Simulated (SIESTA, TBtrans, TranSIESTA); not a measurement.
# Green-function transport: Zr chain with one C atom in line (relaxed at zero bias, lead layers held), part 4 of 5

Wanted: T(E) and the current-voltage curve of Zr chain with one C atom in line (relaxed at zero bias, lead layers held). The current runs along the third cell vector; the first and last atoms are layers of the leads.

SIESTA 5.4.2, TranSIESTA 5.4.2 and TBtrans 5.4.2; LDA, numerical atomic orbitals (DZP), PseudoDojo norm-conserving files converted to PSML; Green functions with half-infinite leads (the session's first sound run).

So far, transmission at the Fermi level: step 5 (T(E) at 0 V) 2.44; step 7 (bias 0.1 V) 2.35. Also open channels of the lead: step 5 5.99.

## Step 9: Transmission and current under bias, case first run, bias 0.2 V

This step: LDA, numerical atomic orbitals (DZP), PseudoDojo norm-conserving files converted to PSML; open system by non-equilibrium Green functions (TBtrans 5.4.2).

File TBT.fdf:

```
TS.Voltage 0.2 eV
%block TBT.k
  1 0 0 0.0
  0 1 0 0.0
  0 0 1 0.0
%endblock TBT.k
%block TBT.Contour.line
  from -2.0125 eV to 2.0125 eV
  delta 0.025 eV
  method mid-rule
%endblock TBT.Contour.line
TBT.T.Bulk true
TBT.DOS.Gf true
TBT.T.Eig 3
TBT.Elecs.Eta 0.0001 eV
TBT.DOS.A true
TBT.Current.Orb true
%include DEV.fdf
```

On the command line:

```bash
OMP_NUM_THREADS=1 mpirun -n 4 tbtrans TBT.fdf > main.tbt0.2.out
```

Output:

```text
[set-up: chosen lines alone; mixer, timer, moment and ruler lines and repeats of a warning are left out throughout]
                           *  WELCOME TO TBtrans  *
reinit: Reading from file TBT.fdf
reinit: System Label: DEV
tbt: Number of transport k-points = 1
tbt: Electronic temperature (reference)             =  300.0000 K
tbt: Voltage                                        =    0.2000 Volts
tbt:           >> Electrodes <<
tbt: >> Left
tbt:   Chemical shift                               =    0.100000 eV
tbt:   Electronic temperature                       =  300.000000 K
[...]
tbt:   Chemical shift                               =   -0.100000 eV
tbt:   Electronic temperature                       =  300.000000 K
tbt:   Electrode self-energy imaginary Eta          =  0.1000E-03 eV
ts:              >> TBtrans contour <<
 Left principal cell is perfect!
 Right principal cell is perfect!
Region (5): [A]-device
  [ 4 -- 8 ]
  [ 1 -- 3 ]
  [ 4 -- 5 ]
  [ 9 -- 11 ]
  [ 7 -- 8 ]
Region (2): [TRI] device region
tbt: [memory] sum of electrode and sparse: 899.863 kB
tbt: Estimated file size of DEV.TBT.nc: 4.322 MB
[...]
Currents (ensure entire Fermi function window):
Left -> Right, V [V] / I [A]: 0.200000     V / 0.182614E-04 A
Left -> Right, V [V] / P [W]: 0.200000     V / -.182307E-05 W
```

It took 1.8 s on 4 MPI ranks of Arm Neoverse V1, shared host; peak memory 0.21 GiB.

One spin; bias 0.2 V. Transmission against energy, zero at the mean Fermi level:

| energy (eV) | transmission |
| --- | --- |
| -2.000 | 0.400 |
| -1.900 | 0.416 |
| -1.800 | 0.423 |
| -1.700 | 0.415 |
| -1.600 | 0.385 |
| -1.500 | 0.321 |
| -1.400 | 1.64 |
| -1.300 | 1.81 |
| -1.200 | 1.88 |
| -1.100 | 1.85 |
| -1.000 | 2.19 |
| -0.900 | 2.31 |
| -0.800 | 2.35 |
| -0.700 | 2.38 |
| -0.600 | 2.39 |
| -0.500 | 2.40 |
| -0.400 | 2.40 |
| -0.300 | 2.39 |
| -0.200 | 2.38 |
| -0.100 | 2.36 |
| 0.000 | 2.34 |
| 0.100 | 2.44 |
| 0.200 | 2.37 |
| 0.300 | 2.32 |
| 0.400 | 2.28 |
| 0.500 | 2.22 |
| 0.600 | 2.17 |
| 0.700 | 2.10 |
| 0.800 | 2.03 |
| 0.900 | 1.95 |
| 1.000 | 1.87 |
| 1.100 | 1.82 |
| 1.200 | 0.916 |
| 1.300 | 0.913 |
| 1.400 | 0.913 |
| 1.500 | 0.917 |
| 1.600 | 0.939 |
| 1.700 | 0.872 |
| 1.800 | 0.866 |
| 1.900 | 0.854 |
| 2.000 | 0.821 |

The current is 36.5 μA for both spins, so I/V is 2.36 G0. TBtrans prints one spin, half of that. By hand: Landauer's sum over the window from -0.1 to 0.1 eV: T at five even points is 2.36, 2.35, 2.34, 2.33, 2.44, Simpson's rule gives a mean of 2.35, and I ≈ 77.48 µS × 2.35 × 0.2 V = 36.5 μA, with sharp Fermi edges.

## Step 10: Self-consistent junction under bias, case first run, bias 0.4 V

This step: LDA, numerical atomic orbitals (DZP), PseudoDojo norm-conserving files converted to PSML; open system by non-equilibrium Green functions (TranSIESTA 5.4.2).

The bias moves on to 0.4 V from the last converged density.

File DEV.fdf:

```
SystemLabel DEV
NumberOfAtoms 11
NumberOfSpecies 2
%block ChemicalSpeciesLabel
  1 40 Zr
  2 6 C
%endblock ChemicalSpeciesLabel
LatticeConstant 1.0 Ang
%block LatticeVectors
  9.000000 0.000000 0.000000
  0.000000 9.000000 0.000000
  0.000000 0.000000 27.060400
%endblock LatticeVectors
AtomicCoordinatesFormat Ang
%block AtomicCoordinatesAndAtomicSpecies
  4.500000 4.500000 1.300000 1
  4.500000 4.500000 3.900000 1
  4.500000 4.500000 6.500000 1
  4.500000 4.500000 9.063041 1
  4.500000 4.500000 11.571555 1
  4.500000 4.500000 13.530178 2
  4.500000 4.500000 15.488789 1
  4.500000 4.500000 17.997366 1
  4.500000 4.500000 20.560400 1
  4.500000 4.500000 23.160400 1
  4.500000 4.500000 25.760400 1
%endblock AtomicCoordinatesAndAtomicSpecies
XC.Functional LDA
XC.Authors PW92
PAO.BasisSize DZP
PAO.EnergyShift 0.01 Ry
PAO.SplitNorm 0.15
Mesh.Cutoff 300 Ry
ElectronicTemperature 300 K
Spin non-polarized
MaxSCFIterations 120
SCF.MustConverge true
SCF.DM.Tolerance 0.002
SCF.H.Tolerance 0.03 eV
TS.SCF.DM.Tolerance 0.0001
TS.SCF.H.Tolerance 3.675e-04 Ry
SCF.Mixer.Method Pulay
SCF.Mixer.Weight 0.1
SCF.Mixer.History 4
WriteMullikenPop 1
%block kgrid.MonkhorstPack
  1 0 0 0.0
  0 1 0 0.0
  0 0 6 0.0
%endblock kgrid.MonkhorstPack
%block TS.Elecs
  Left
  Right
%endblock TS.Elecs
%block TS.Elec.Left
  HS ELEC.TSHS
  DM-init bulk
  chemical-potential Left
  semi-inf-direction -A3
  electrode-position 1
  bulk true
  Eta 0.0001 eV
  Out-of-core true
  tbt.Out-of-core false
%endblock TS.Elec.Left
%block TS.Elec.Right
  HS ELEC.TSHS
  DM-init bulk
  chemical-potential Right
  semi-inf-direction +A3
  electrode-position end -1
  bulk true
  Eta 0.0001 eV
  Out-of-core true
  tbt.Out-of-core false
%endblock TS.Elec.Right
%block TS.ChemPots
  Left
  Right
%endblock TS.ChemPots
%block TS.ChemPot.Left
  mu V/2
  contour.eq
    begin
      C-Left
      T-Left
    end
%endblock TS.ChemPot.Left
%block TS.Contour.C-Left
  part circle
  from -70.0 eV + V/2 to -10 kT + V/2
  points 40
  method g-legendre
%endblock TS.Contour.C-Left
%block TS.Contour.T-Left
  part tail
  from prev to inf
  points 10
  method g-fermi
%endblock TS.Contour.T-Left
%block TS.ChemPot.Right
  mu -V/2
  contour.eq
    begin
      C-Right
      T-Right
    end
%endblock TS.ChemPot.Right
%block TS.Contour.C-Right
  part circle
  from -70.0 eV - V/2 to -10 kT - V/2
  points 40
  method g-legendre
%endblock TS.Contour.C-Right
%block TS.Contour.T-Right
  part tail
  from prev to inf
  points 10
  method g-fermi
%endblock TS.Contour.T-Right
TS.Elecs.Neglect.Principal true
TS.Contours.Eq.Pole 2.5 eV
%block TS.Contours.nEq
  neq
%endblock TS.Contours.nEq
%block TS.Contour.nEq.neq
  part line
  from -|V|/2 - 5 kT to |V|/2 + 5 kT
  delta 0.02 eV
  method mid-rule
%endblock TS.Contour.nEq.neq
SaveElectrostaticPotential true
DM.UseSaveDM true
SolutionMethod transiesta
TS.Voltage 0.4 eV
TS.SCF.dQ.Converge false
TS.Contours.nEq.Eta 0.005 eV
```

On the command line:

```bash
OMP_NUM_THREADS=1 mpirun -n 4 siesta DEV.fdf > main.scf0.4.out
```

Output:

```text
[...]
initatomlists: Number of atoms, orbitals, and projectors:     11   203   188
siesta: k-grid: Number of k-points = 4
ts: Voltage                                         =    0.4000 Volts
Attempting to read DM, EDM from TSDE file... Succeeded...
InitMesh: MESH = 96 x 96 x 288 = 2654208
[...]
iscf     Eharris(eV)        E_KS(eV)     FreeEng(eV)     dDmax    Ef(eV) dHmax(eV)
[...]
ts-scf:   12   -17122.469741   -17122.444408   -17122.444408  0.001409 -3.218384  0.017660
ts-q:    51.173    35.002     0.918    35.002     0.916  0.930E-02
[...]
ts-q:    51.173    35.002     0.918    35.002     0.916  0.944E-02
ts-scf:   15   -17122.430398   -17122.428281   -17122.428281  0.000060 -3.218384  0.002052
[...]
SCF Convergence by DM+H criterion
max |DM_out - DM_in|         :     0.0000596429
max |H_out - H_in|      (eV) :     0.0020524188
     Q(TS) - Q(dev)          :     0.0094449502
SCF cycle converged after 15 iterations
Total charge                  [Q]  :    124.00944
Excess charge                [dQ]  :  9.44495E-03
siesta:         Total =  -13902.132205
siesta:         Fermi =      -3.218384
dhscf: Vacuum level (max, mean) =    0.067918   -0.204723 eV
Job completed
```

Wall time 11 s (4 MPI ranks); peak memory 1.1 GiB.

The potential energy less that at 0 V, bias 0.4 V oscillates, so the rows of the table below give means over windows of 1 Å about each position, cut where the curve ends. Its maxima inside the range that stand out by 2 % of the span (Å: eV): 6.4: 0.212, 9.0: 0.248, 11.6: 0.229, 16.8: -0.0980, 19.1: -0.124. Its minima: 8.0: 0.115, 10.2: 0.0984, 15.5: -0.210, 18.0: -0.231, 20.7: -0.213.

Electrostatic, mean over the points within 1.5 Å of the atoms' projections. Table of potential energy less that at 0 V, bias 0.4 V by z; means over each step:

z (Å), potential energy less that at 0 V, bias 0.4 V (eV) and a bar from the least value:
```
        0      0.199 #############################
        1      0.198 #############################
        2      0.196 #############################
        3      0.195 #############################
        4      0.196 #############################
        5      0.200 #############################
        6      0.209 ##############################
        7      0.186 ############################
        8      0.129 ########################
        9      0.216 ##############################
       10      0.118 #######################
       11      0.165 ##########################
       12      0.144 #########################
       13      0.011 ################
       14     -0.009 ##############
       15     -0.124 ######
       16     -0.164 ###
       17     -0.112 #######
       18     -0.202 #
       19     -0.136 #####
       20     -0.186 ##
       21     -0.211 
       22     -0.201 #
       23     -0.196 #
       24     -0.195 #
       25     -0.197 #
       26     -0.199 #
```

The open region is not held to a fixed charge; it ends 0.0094 electron over neutrality, which is small.

## Step 11: Transmission and current under bias, case first run, bias 0.4 V

This step: LDA, numerical atomic orbitals (DZP), PseudoDojo norm-conserving files converted to PSML; open system by non-equilibrium Green functions (TBtrans 5.4.2).

TBT.fdf: that of step 9 with these lines changed.

```diff
@@ -1,2 +1,2 @@
-TS.Voltage 0.2 eV
+TS.Voltage 0.4 eV
 %block TBT.k
```

On the command line:

```bash
OMP_NUM_THREADS=1 mpirun -n 4 tbtrans TBT.fdf > main.tbt0.4.out
```

Output:

```text
[set-up: chosen lines alone; mixer, timer, moment and ruler lines and repeats of a warning are left out throughout]
                           *  WELCOME TO TBtrans  *
reinit: Reading from file TBT.fdf
reinit: System Label: DEV
tbt: Number of transport k-points = 1
tbt: Electronic temperature (reference)             =  300.0000 K
tbt: Voltage                                        =    0.4000 Volts
tbt:           >> Electrodes <<
tbt: >> Left
tbt:   Chemical shift                               =    0.200000 eV
tbt:   Electronic temperature                       =  300.000000 K
[...]
tbt:   Chemical shift                               =   -0.200000 eV
tbt:   Electronic temperature                       =  300.000000 K
tbt:   Electrode self-energy imaginary Eta          =  0.1000E-03 eV
ts:              >> TBtrans contour <<
 Left principal cell is perfect!
 Right principal cell is perfect!
Region (5): [A]-device
  [ 4 -- 8 ]
  [ 1 -- 3 ]
  [ 4 -- 5 ]
  [ 9 -- 11 ]
  [ 7 -- 8 ]
Region (2): [TRI] device region
tbt: [memory] sum of electrode and sparse: 899.863 kB
tbt: Estimated file size of DEV.TBT.nc: 4.322 MB
[...]
Currents (ensure entire Fermi function window):
Left -> Right, V [V] / I [A]: 0.400000     V / 0.363525E-04 A
Left -> Right, V [V] / P [W]: 0.400000     V / -.729935E-05 W
```

Run time: 1.8 s. Hardware: 4 MPI ranks; peak memory 0.21 GiB.

One spin; bias 0.4 V. Transmission against energy, zero at the mean Fermi level:

```
energy (eV)  transmission
     -2.000         0.385
     -1.900         0.400
     -1.800         0.403
     -1.700         0.387
     -1.600         0.344
     -1.500         0.259
     -1.400         0.133
     -1.300          1.68
     -1.200          1.95
     -1.100          1.93
     -1.000          1.86
     -0.900          2.26
     -0.800          2.36
     -0.700          2.39
     -0.600          2.40
     -0.500          2.40
     -0.400          2.40
     -0.300          2.39
     -0.200          2.38
     -0.100          2.36
      0.000          2.34
      0.100          2.31
      0.200          2.46
      0.300          2.33
      0.400          2.27
      0.500          2.22
      0.600          2.16
      0.700          2.10
      0.800          2.04
      0.900          1.99
      1.000          1.98
      1.075          2.17
      1.100         0.921
      1.200         0.916
      1.300         0.917
      1.400         0.921
      1.500         0.951
      1.600         0.877
      1.700         0.873
      1.800         0.864
      1.900         0.837
      2.000         0.591
```

The current is 72.7 μA for both spins, so I/V is 2.35 G0. TBtrans prints one spin, half of that.

## Step 12: Transmission and current under bias, case first run, bias 0.7 V

The self-consistent run for this step, of the same form as before, is left out; it ended after 17 cycles with 0.013 electron out of balance.

TBT.fdf: that of step 11 with these lines changed.

```diff
@@ -1,2 +1,2 @@
-TS.Voltage 0.4 eV
+TS.Voltage 0.7 eV
 %block TBT.k
```

On the command line:

```bash
OMP_NUM_THREADS=1 mpirun -n 4 tbtrans TBT.fdf > main.tbt0.7.out
```

Output:

```text
[set-up: chosen lines alone; mixer, timer, moment and ruler lines and repeats of a warning are left out throughout]
                           *  WELCOME TO TBtrans  *
reinit: Reading from file TBT.fdf
reinit: System Label: DEV
tbt: Number of transport k-points = 1
tbt: Electronic temperature (reference)             =  300.0000 K
tbt: Voltage                                        =    0.7000 Volts
tbt:           >> Electrodes <<
tbt: >> Left
tbt:   Chemical shift                               =    0.350000 eV
tbt:   Electronic temperature                       =  300.000000 K
[...]
tbt:   Chemical shift                               =   -0.350000 eV
tbt:   Electronic temperature                       =  300.000000 K
tbt:   Electrode self-energy imaginary Eta          =  0.1000E-03 eV
ts:              >> TBtrans contour <<
 Left principal cell is perfect!
 Right principal cell is perfect!
Region (5): [A]-device
  [ 4 -- 8 ]
  [ 1 -- 3 ]
  [ 4 -- 5 ]
  [ 9 -- 11 ]
  [ 7 -- 8 ]
Region (2): [TRI] device region
tbt: [memory] sum of electrode and sparse: 899.863 kB
tbt: Estimated file size of DEV.TBT.nc: 4.322 MB
[...]
Currents (ensure entire Fermi function window):
Left -> Right, V [V] / I [A]: 0.700000     V / 0.631494E-04 A
Left -> Right, V [V] / P [W]: 0.700000     V / -.223740E-04 W
```

Elapsed: 1.7 s, on 4 MPI ranks; peak memory 0.21 GiB.

One spin; bias 0.7 V. The transmission by energy, zero at the mean Fermi level:

energy (eV), transmission and a bar:
```
   -2.000       0.34 ###
   -1.900       0.35 ###
   -1.800       0.35 ###
   -1.700       0.31 ###
   -1.600       0.24 ##
   -1.500       0.10 
   -1.400       0.28 ##
   -1.300       0.32 ###
   -1.200       0.63 ######
   -1.100       2.02 #######################
   -1.000       2.00 #######################
   -0.900       1.89 ######################
   -0.800       1.97 #######################
   -0.700       2.40 ############################
   -0.600       2.42 ############################
   -0.550       2.42 ############################
   -0.500       2.42 ############################
   -0.400       2.41 ############################
   -0.300       2.40 ############################
   -0.200       2.38 ###########################
   -0.100       2.36 ###########################
    0.000       2.33 ###########################
    0.100       2.30 ###########################
    0.200       2.27 ##########################
    0.300       2.23 ##########################
    0.350       2.45 ############################
    0.400       2.29 ##########################
    0.500       2.21 #########################
    0.600       2.16 #########################
    0.700       2.12 ########################
    0.800       2.12 ########################
    0.900       2.33 ###########################
    0.925       2.59 ##############################
    1.000       0.92 ##########
    1.100       0.92 ##########
    1.200       0.92 ##########
    1.300       0.94 ##########
    1.400       0.88 #########
    1.500       0.88 #########
    1.600       0.88 #########
    1.700       0.87 #########
    1.800       0.82 #########
    1.900       0.60 ######
    2.000       0.63 ######
```

The current is 126 μA for both spins, so I/V is 2.33 G0. TBtrans prints one spin, half of that.

## Step 13: The I-V curve, case first run

This step: LDA, numerical atomic orbitals (DZP), PseudoDojo norm-conserving files converted to PSML; open system by non-equilibrium Green functions (SIESTA post-processed).

The currents of all voltages are gathered, beside the estimate that a fixed zero-bias T(E) would give.

Table of current through one cell, both spins by bias:

| bias (V) | self-consistent (μA) | from the zero-bias transmission (μA) |
| --- | --- | --- |
| 0.000 | 0 | 0 |
| 0.100 | 18.4 | 18.6 |
| 0.200 | 36.5 | 37.2 |
| 0.400 | 72.7 | 74.1 |
| 0.700 | 126 | 129 |

## Step 14: The open system under bias, case bias reversed, bias -0.1 V

This step: LDA, numerical atomic orbitals (DZP), PseudoDojo norm-conserving files converted to PSML; open system by non-equilibrium Green functions (TranSIESTA 5.4.2).

The bias is reversed, starting again from a zero-bias density: -0.1 V.

DEV.fdf: that of step 10 with these lines changed.

```diff
@@ -134,3 +134,3 @@
 SolutionMethod transiesta
-TS.Voltage 0.4 eV
+TS.Voltage -0.1 eV
 TS.SCF.dQ.Converge false
```

On the command line:

```bash
OMP_NUM_THREADS=1 mpirun -n 4 siesta DEV.fdf > reverse.scf-0.1.out
```

Output:

```text
[...]
initatomlists: Number of atoms, orbitals, and projectors:     11   203   188
siesta: k-grid: Number of k-points = 4
ts: Voltage                                         =   -0.1000 Volts
Attempting to read DM, EDM from TSDE file... Succeeded...
InitMesh: MESH = 96 x 96 x 288 = 2654208
[...]
iscf     Eharris(eV)        E_KS(eV)     FreeEng(eV)     dDmax    Ef(eV) dHmax(eV)
[...]
ts-scf:   11   -17122.494113   -17122.488804   -17122.488804  0.000816 -3.218384  0.005551
ts-q:    51.167    35.002     0.919    35.002     0.919  0.726E-02
[...]
ts-q:    51.167    35.002     0.919    35.002     0.919  0.740E-02
ts-scf:   14   -17122.494157   -17122.495228   -17122.495228  0.000013 -3.218384  0.000664
[...]
SCF Convergence by DM+H criterion
max |DM_out - DM_in|         :     0.0000126164
max |H_out - H_in|      (eV) :     0.0006640775
     Q(TS) - Q(dev)          :     0.0073965838
SCF cycle converged after 14 iterations
Total charge                  [Q]  :    124.00740
Excess charge                [dQ]  :  7.39658E-03
siesta:         Total =  -13902.199152
siesta:         Fermi =      -3.218384
dhscf: Vacuum level (max, mean) =    0.059896   -0.209815 eV
Job completed
```

Elapsed: 10 s, on 4 MPI ranks; peak memory 1.1 GiB.

The potential energy less that at 0 V, bias -0.1 V oscillates, so the rows of the table below give means over windows of 1 Å about each position, cut where the curve ends. Its maxima inside the range that stand out by 2 % of the span (Å: eV): 8.0: -0.0306, 10.2: -0.0241, 15.5: 0.0537, 18.0: 0.0583, 20.7: 0.0526. Its minima: 6.5: -0.0531, 9.0: -0.0601, 11.6: -0.0559, 16.8: 0.0243, 19.1: 0.0294.

Electrostatic, mean over the points within 1.5 Å of the atoms' projections. Table of potential energy less that at 0 V, bias -0.1 V by z; means over each step:

z (Å), potential energy less that at 0 V, bias -0.1 V (eV) and a bar from the least value:
```
        0    -0.0499 #
        1    -0.0494 #
        2    -0.0489 #
        3    -0.0486 #
        4    -0.0488 #
        5    -0.0501 #
        6    -0.0524 
        7    -0.0474 #
        8    -0.0336 #####
        9    -0.0525 
       10    -0.0289 #######
       11    -0.0406 ###
       12    -0.0358 #####
       13    -0.0032 ##############
       14     0.0017 ################
       15     0.0311 ########################
       16     0.0412 ###########################
       17     0.0279 #######################
       18     0.0510 ##############################
       19     0.0326 ########################
       20     0.0457 ############################
       21     0.0522 ##############################
       22     0.0502 #############################
       23     0.0490 #############################
       24     0.0488 #############################
       25     0.0492 #############################
       26     0.0497 #############################
```

The open region is not held to a fixed charge; it ends 0.0074 electron over neutrality, which is small.

(Continued in part 5 of 5.)

[Logs are printed without paths, hosts, clocks, repeated set-up lines and the standing remarks that a program may print on its own settings, such as how far it seeks lower states.]

[Hosts, paths, dates, database ids (printed as entryN), source tags and the programs' standing remarks are cut or masked in the printed files.]

[The hand estimate by Mott's formula is printed only where it lies within 25 % of the full integral.]
